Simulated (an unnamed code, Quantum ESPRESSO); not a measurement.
# Ga1-xAlxAs: band gap against composition

How far does the gap depart from the straight line between the end members?

Calculated with Quantum ESPRESSO 7.5, PBEsol, GBRV 1.5 ultrasoft potentials, cutoff 680 eV, Fermi–Dirac smearing 0.02 eV, k-mesh 4×4×4, no spin polarisation, no spin-orbit coupling.

The series also meant to hold 0.25 (share of Al on the Ga sites); those runs didn't finish, missed their thresholds or give no value for this table.

Each composition is one ordered cell of the zinc blende structure with 8 sites to fill (x is the share of Al on the Ga sites), chosen so that its near-neighbour pairs are as close to random as the cell allows, with cell and atoms relaxed. The cell at x = 0.375: a = 8.0185 Å, b = 8.0181 Å, c = 8.0181 Å, α = 60.00°, β = 60.00°, γ = 60.00°.

```csv
x,formula,space group,gap (eV)
0,GaAs,F-43m,0.417
0.375,Al3Ga5As8,R3m,0.724
0.5,AlGaAs2,Ima2,0.880
0.625,Al5Ga3As8,R3m,0.932
0.75,Al3GaAs4,Amm2,1.053
0.875,Al7GaAs8,F-43m,1.173
1,AlAs,F-43m,1.333
```

**Question.** Fit the trend and give the value at x = 0.125, a row left out above.

The law is y = (1 − x) y0 + x y1 − b x(1 − x). With w = x(1 − x) and δ the distance of each inner row from the straight line, b = −Σδw/Σw².

| x | w | δ |
| --- | --- | --- |
| 0.375 | 0.2344 | −0.036 |
| 0.5 | 0.2500 | 0.005 |
| 0.625 | 0.2344 | −0.057 |
| 0.75 | 0.1875 | −0.051 |
| 0.875 | 0.1094 | −0.045 |

Σδw = −0.03532 and Σw² = 0.2195, so b = 0.161 eV. At x = 0.125 the law gives 0.514 eV. The run itself gives 0.536 eV, so the estimate misses by 0.022 eV; the fitted rows themselves lie up to 0.045 eV off the law.

The rows scatter more than the bowing term itself, so b isn't fixed by them.

The lowest conduction valley of the two ends differs in kind, so the gap changes character along x and one parabola is a summary, not a bowing parameter of one valley.

One small ordered cell stands for each composition, so a random alloy may differ, and zone-edge valleys can fold onto Γ in it. Semilocal functionals give gaps that are too small, and the error differs from valley to valley, so the order of close valleys can be wrong too. Spin-orbit coupling, left out here, splits the valence top by 0.1 eV or more with such elements and lowers the gap.

The same fit over all rows at other levels or in other programs gives b = 0.100 eV with PBEsol (unnamed code).

Wall times in the study that this comes from, which may hold more runs than are used here (PBEsol, 16 atoms, k-mesh 4×4×4), on shared hosts:

| program | run | formula | cutoff | hardware | runs | wall time |
| --- | --- | --- | --- | --- | --- | --- |
| unnamed code | cell relaxation and bands | GaAs | 600 eV | 4 threads of Intel Xeon Platinum 8375C at 2.90GHz (Ice Lake) | 1 | 89 s |
| unnamed code | cell relaxation and bands | AlGa7As8 | 600 eV | 4 threads of Intel Xeon Platinum 8581C at 2.30GHz (Emerald Rapids) | 1 | 68 s |
| unnamed code | cell relaxation and bands | AlGa3As4; Al3Ga5As8 | 600 eV | 4 threads of Arm Neoverse V1 | 2 | 3.6 to 3.8 min each |
| unnamed code | cell relaxation and bands | AlGaAs2 | 600 eV | 4 threads of Intel Xeon at 2.80GHz (Skylake/Cascade Lake) | 1 | 2.6 min |
| unnamed code | cell relaxation and bands | Al5Ga3As8 | 600 eV | 4 threads of AMD EPYC 9B14 (Zen 4) | 1 | 77 s |
| unnamed code | cell relaxation and bands | Al3GaAs4; AlAs | 600 eV | 4 threads of Arm Neoverse N1 | 2 | 2.1 to 5.4 min each |
| unnamed code | cell relaxation and bands | Al7GaAs8 | 600 eV | 4 threads of Intel Xeon Platinum 8581C at 2.10GHz (Emerald Rapids) | 1 | 41 s |

[Logs are printed without paths, hosts, clocks, repeated set-up lines and the standing remarks that a program may print on its own settings, such as how far it seeks lower states.]
